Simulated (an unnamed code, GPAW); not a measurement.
# Geometry or basis: what sets the conductance of bicyclo[2.2.2]octane-1,4-dithiol between two Au chains, part 5 of 5

How well does bicyclo[2.2.2]octane-1,4-dithiol between two Au chains conduct once its atoms have relaxed, and how much do cheaper levels lose?

GPAW 26.7.0 and the unnamed code; unnamed-code plane waves; relaxation of the junction with the lead ends held; PAW set soft_1 (the session's first sound run).

So far, transmission at the Fermi level (one spin): step 3 (plane waves, PBE) 0.0294; step 5 (single-zeta polarised basis, PBE, GPAW) 0.0168; step 6 (GPAW, sz: basis = "sz(dzp)", PBE, GPAW) 0.00928; step 7 (LDA in the dzp basis: xc = "LDA") 0.0418; step 8 (the structure as built: geometry = "as built", PBE, GPAW) 0.0142.

## Step 11: Other settings

One more run, with changed settings.

This step: GPAW LCAO, PAW setups; Landauer transmission from Green's functions with principal layers (ASE), zero bias (GPAW 26.7.0).

run.py

```python
import json
import numpy as np
from ase import Atoms
from ase.transport.calculators import TransportCalculator
from gpaw import GPAW, FermiDirac
from gpaw.lcao.tools import get_lcao_hamiltonian
from scipy.linalg import eigh

# The junction with lead layers at both ends, along the third cell vector
device = Atoms(
    ['Au', 'Au', 'Au', 'Au', 'Au', 'Au', 'S', 'H', 'H', 'H', 'C', 'C', 'C', 'H', 'H', 'C', 'H', 'H', 'C', 'H', 'H', 'C', 'C', 'C', 'H', 'H', 'H', 'S', 'Au', 'Au', 'Au', 'Au', 'Au', 'Au'],
    positions=[
        [5.69293, 6.09164, 1.30000],
        [5.69293, 6.09164, 3.90000],
        [5.69293, 6.09164, 6.50000],
        [5.69293, 6.09164, 9.10000],
        [5.87436, 7.12444, 11.49970],
        [5.24579, 6.32194, 13.89804],
        [4.21192, 6.57111, 15.89271],
        [7.16397, 6.79214, 16.72065],
        [6.35260, 8.31502, 17.10214],
        [6.06401, 4.59713, 17.26840],
        [6.50355, 7.28378, 17.44771],
        [5.15853, 6.55139, 17.49369],
        [5.38731, 5.10498, 17.96866],
        [4.43709, 4.55470, 17.95546],
        [4.04386, 8.29566, 18.15137],
        [4.22840, 7.27150, 18.50151],
        [3.25494, 6.76270, 18.52921],
        [8.12160, 6.76571, 18.84780],
        [7.14776, 7.27378, 18.87372],
        [7.33116, 8.29982, 19.21897],
        [6.94209, 4.55955, 19.43242],
        [5.99126, 5.10862, 19.41671],
        [6.21836, 6.55731, 19.88461],
        [4.87219, 7.28854, 19.92707],
        [5.31503, 4.60330, 20.11923],
        [5.02226, 8.32123, 20.26861],
        [4.21281, 6.79914, 20.65658],
        [7.16546, 6.59148, 21.48486],
        [6.14975, 6.32885, 23.48689],
        [5.49284, 7.11396, 25.88176],
        [5.69293, 6.09164, 28.28235],
        [5.69293, 6.09164, 30.88235],
        [5.69293, 6.09164, 33.48235],
        [5.69293, 6.09164, 36.08235]],
    cell=[[11.38585, 0.0, 0.0], [0.0, 12.18329, 0.0], [0.0, 0.0, 37.38235]],
    pbc=True)

# One principal layer of the lead: the first 3 atoms of the device
lead = Atoms(
    ['Au', 'Au', 'Au'],
    positions=[
        [5.69293, 6.09164, 1.30000],
        [5.69293, 6.09164, 3.90000],
        [5.69293, 6.09164, 6.50000]],
    cell=[[11.38585, 0.0, 0.0], [0.0, 12.18329, 0.0], [0.0, 0.0, 7.8]],
    pbc=True)

settings = dict(mode='lcao', basis='dzp', xc='PBE', h=0.2,
                occupations=FermiDirac(2.0), maxiter=50,
                mixer=dict(beta=0.1, nmaxold=8, weight=100.0),
                convergence=dict(density=0.0001))
energies = np.arange(-2, 2 + 1e-9, 0.025)
eta = 0.0001
n1, n2 = 1, 1
# k and -k transmit alike, so half of the mesh across the current serves
mesh = [(i, j) for i in range(n1) for j in range(n2) if (i, j) <= (-i % n1, -j % n2)]
weights = np.array([1 if (i, j) == (-i % n1, -j % n2) else 2 for i, j in mesh]) / (n1 * n2)


def ground_state(atoms, size, txt):
    atoms.calc = GPAW(kpts={'size': size, 'gamma': True}, symmetry={'tolerance': 1e-3}, txt=txt, **settings)
    atoms.get_potential_energy()
    return atoms.calc.get_fermi_level()


def blocks(atoms, fermi, points, nz, cells):
    """H - E_F S and S between cell 0 and the cells above it, at each point across the current."""
    kz = np.arange(nz) / nz
    calc = atoms.calc.fixed_density(kpts=[(*k, z) for k in points for z in kz], symmetry='off', txt=None)
    H, S = get_lcao_hamiltonian(calc)
    H = (H - fermi * S).reshape(len(H), len(points), nz, *S.shape[1:])
    S = S.reshape(H.shape[1:])
    phases = [np.exp(-2j * np.pi * kz * R) / nz for R in cells]
    return [(np.einsum('skzij,z->ksij', H, p), np.einsum('kzij,z->kij', S, p)) for p in phases]


def pair(a, b):
    return np.block([[a, b], [b.T.conj(), a]])


def count_channels(h, s, cells, nk=240):
    """Half the number of times that the lead's bands cross each energy, unfolded to its shortest repeat."""
    b = len(h) // cells
    bands = []
    for k in (np.arange(nk + 1) + 0.5) / nk:
        hk, sk = h[:b, :b].copy(), s[:b, :b].copy()
        for R in range(1, cells):
            phase, block = np.exp(2j * np.pi * k * R), slice(R * b, (R + 1) * b)
            hk += h[:b, block] * phase + (h[:b, block] * phase).T.conj()
            sk += s[:b, block] * phase + (s[:b, block] * phase).T.conj()
        w, u = eigh(sk)
        x = u[:, w > 1e-5] / w[w > 1e-5]**0.5  # drop near-dependent combinations
        bands.append(np.r_[eigh(x.T.conj() @ hk @ x, eigvals_only=True), [1e9] * (w <= 1e-5).sum()])
    below = np.array(bands)[:, :, None] < energies
    return (below[1:] != below[:-1]).sum((0, 1)) / 2


fermi_lead = ground_state(lead, (1, 1, 15), 'lead.txt')
fermi_device = ground_state(device, (1, 1, 2), 'device.txt')
T, channels, eigen, tail, misfit, shifts = [], [], [], 0.0, 0.0, []
for first in range(0, len(mesh), 96):
    points = [(i / n1, j / n2) for i, j in mesh[first:first + 96]]
    (H0k, S0k), (H1k, S1k), (H2k, _) = blocks(lead, fermi_lead, points, 5, range(3))
    [(Hk, Sk)] = blocks(device, fermi_device, points, 2, [0])
    tail = max(tail, abs(H2k).max())
    for H0, S0, H1, S1, H, S in zip(H0k, S0k, H1k, S1k, Hk, Sk):
        n = len(S0)
        # Shift the lead onto the potential of the device's first layer
        shift = ((H[:, 0, 0] - H0[:, 0, 0]) / S0[0, 0]).real.mean()
        shifts.append(shift)
        misfit = max(misfit, abs(H[:, :n, :n] - H0 - shift * S0).max())
        Tk, Ck, Ek = [], [], []
        for s in range(len(H)):
            t = s % len(H0)  # a lead without moments serves both spins
            h1, s1 = pair(H0[t] + shift * S0, H1[t] + shift * S1), pair(S0, S1)
            leads = dict(h1=h1, s1=s1, energies=energies, eta=eta, eta1=eta, eta2=eta)
            calc = TransportCalculator(h=H[s], s=S, eigenchannels=3, **leads)
            Tk.append(calc.get_transmission())
            Ek.append(np.sort(calc.eigenchannels_ne, axis=0)[::-1])
            Ck.append(count_channels(h1, s1, 6))
        T.append(Tk)
        channels.append(Ck)
        eigen.append(Ek)
T, channels = np.array(T), np.array(channels)
mean, open_channels = np.einsum('kse,k->se', T, weights), np.einsum('kse,k->se', channels, weights)

print(f'basis functions: device {len(S)}, principal layer {n}')
print(f'Fermi level: lead {fermi_lead:.4f} eV, device {fermi_device:.4f} eV; lead shifted by {np.mean(shifts):.4f} eV')
print(f'largest coupling past the next layer {tail:.2e} eV, largest misfit of the first layer {misfit:.3f} eV')
print('  E-E_F (eV)   ' + 'T (one spin)  channels')
for e, t, c in zip(energies, mean.T, open_channels.T):
    print(f'{e:10.3f}  ', *[f'{x:11.4e}' for x in t], *[f'{x:9.4f}' for x in c])

kT = 8.617333e-5 * 300
fine = np.linspace(energies[0], energies[-1], 4001)
both = np.exp(np.interp(fine, energies, np.log(np.maximum(mean.sum(0) * 2 / len(mean), 1e-30))))
fermi = lambda mu: 1 / (1 + np.exp(np.clip((fine - mu) / kT, -200, 200)))
slope = fermi(0) * (1 - fermi(0)) / kT
G = np.trapezoid(both * slope, fine) / 2
seebeck = -np.trapezoid(both * slope * fine, fine) / (2 * G * 300) * 1e6
print(f'conductance at 300 K: {G:.5g} G0 a cell; thermopower {seebeck:.4g} uV/K')
bias = [0.1, 0.2, 0.5, 1.0, 1.5, 2.0]
current = [38.74 * np.trapezoid(both * (fermi(V / 2) - fermi(-V / 2)), fine) for V in bias]
for V, I in zip(bias, current):
    print(f'current from the zero-bias T(E) at {V} V: {I:.5g} uA')
zero = abs(energies).argmin()
json.dump(dict(energies=energies.tolist(), T=mean.tolist(), channels=open_channels.tolist(), G=G, seebeck=seebeck,
               bias=bias, current=current, tail=tail, misfit=misfit, shift=np.mean(shifts), n_device=len(S), n_lead=n,
               fermi=[fermi_lead, fermi_device], energy=device.get_potential_energy(),
               moments=device.get_magnetic_moments().tolist(), mesh=mesh, weights=weights.tolist(),
               T_k=T[:, :, zero].tolist(), eigen=np.array(eigen[0]).tolist()), open('result.json', 'w'))
```

Started as:

```sh
$ OMP_NUM_THREADS=1 OPENBLAS_NUM_THREADS=1 python run.py
```

The log of the run:

```text
basis functions: device 370, principal layer 45
Fermi level: lead -1.7234 eV, device -1.8636 eV; lead shifted by -0.0583 eV
largest coupling past the next layer 2.22e-07 eV, largest misfit of the first layer 0.020 eV
  E-E_F (eV)   T (one spin)  channels
    -2.000    2.1290e-04    1.0000
    -1.975    2.2175e-04    1.0000
    -1.950    2.2462e-04    1.0000
    -1.925    2.2293e-04    1.0000
    -1.900    2.1787e-04    1.0000
    -1.875    2.1035e-04    1.0000
    -1.850    2.0113e-04    1.0000
    -1.825    1.9076e-04    1.0000
    -1.800    1.7969e-04    1.0000
    -1.775    1.6824e-04    1.0000
    -1.750    1.5667e-04    1.0000
    -1.725    1.4517e-04    1.0000
    -1.700    1.3387e-04    1.0000
    -1.675    1.2287e-04    1.0000
    -1.650    1.1226e-04    1.0000
    -1.625    1.0208e-04    1.0000
[...]
1.825    1.3628e-03    1.0000
     1.850    1.2650e-03    1.0000
     1.875    1.1726e-03    1.0000
     1.900    1.0849e-03    1.0000
     1.925    1.0018e-03    1.0000
     1.950    9.2291e-04    1.0000
     1.975    8.4793e-04    1.0000
     2.000    7.7660e-04    1.0000
conductance at 300 K: 0.00176 G0 a cell; thermopower -26.39 uV/K
current from the zero-bias T(E) at 0.1 V: 0.013702 uA
current from the zero-bias T(E) at 0.2 V: 0.027799 uA
current from the zero-bias T(E) at 0.5 V: 0.076408 uA
current from the zero-bias T(E) at 1.0 V: 0.2 uA
current from the zero-bias T(E) at 1.5 V: 0.3902 uA
current from the zero-bias T(E) at 2.0 V: 0.59571 uA
```

The run finished. A setting was moved off its sound value on purpose, so it serves as a test and not as the result.

The fault put into the input: a smearing of electronvolts (width = 2.0).

The two runs compared:

| quantity | this run | sound run | difference |
| --- | --- | --- | --- |
| conductance (G₀) | 0.0017600 | 0.084629 | -0.0829 |
| largest coupling past the next principal layer (eV) | 2.224e-7 | 2.459e-7 | -2.4e-8 |
| largest misfit of the first principal layer (eV) | 0.019593 | 0.097412 | -0.0778 |
| shift that aligns the lead (eV) | -0.058349 | -0.0037056 | -0.0546 |
| transmission at the Fermi level (one spin) | 0.0017377 | 0.025924 | -0.0242 |

The two runs differ clearly in the conductance: 0.00176 G₀ against 0.0846 G₀.

## Step 12: Outcome

* conductance: 0.0846 G₀
* transmission at the Fermi level, mean of the spins: 0.0259

**Reading.** In the dzp basis the junction conducts 0.0846 G₀ at 300 K, with T = 0.0259 a spin at the Fermi level; no smaller basis tried comes within 10 % of that conductance. Relaxation moved atoms by up to 1.1 Å and took the conductance from 0.0236 to 0.0846 G₀, as a ratio a larger change than the step from dzp to the minimal basis. The conductance differs from T at the Fermi level because it averages T(E) over the thermal window, about 0.09 eV wide, in which T changes. Plane waves (PBE) give T = 0.0294 there. Measured against the first run (pw-pbe), the nearest curve is that of dzp-LDA (r.m.s. 0.15) and the farthest that of asbuilt (0.28). Wall time: 11103 s (pw-pbe), on a shared host; the plane-wave run used 4 threads. The leads kept an estimated spacing and the cell its length, so the junction may be under some tension or compression. Spin-orbit coupling is left out, which matters for the heavy atoms here. Semilocal functionals put molecular levels too near the Fermi level, so such conductances usually come out too high, and chain electrodes have a sharper density of states than real ones. Energies count from the junction cell's Fermi level; in the run with T = 0.0259 there, the aligned lead's own level lies at -0.0037 eV, where T interpolates to 0.0300; the finite cell leaves the answer open by at least that much. An evenly spaced straight chain is an idealisation: free chains tend to dimerise, zigzag or, where a band edge lies near the Fermi level, turn magnetic. The currents use the zero-bias T(E) throughout, which holds only while the bias is small against the distance to the nearest feature. Within about eight thermal energies of the Fermi level ln T(E) bends sharply from one computed energy to the next, or the lead's channel count changes, so the thermal averages, above all the thermopower, rest on an interpolation that may be rough.

[Logs are printed without paths, hosts, clocks, repeated set-up lines and the standing remarks that a program may print on its own settings, such as how far it seeks lower states.]

[Hosts, paths, dates, database ids (printed as entryN), source tags and the programs' standing remarks are cut or masked in the printed files.]
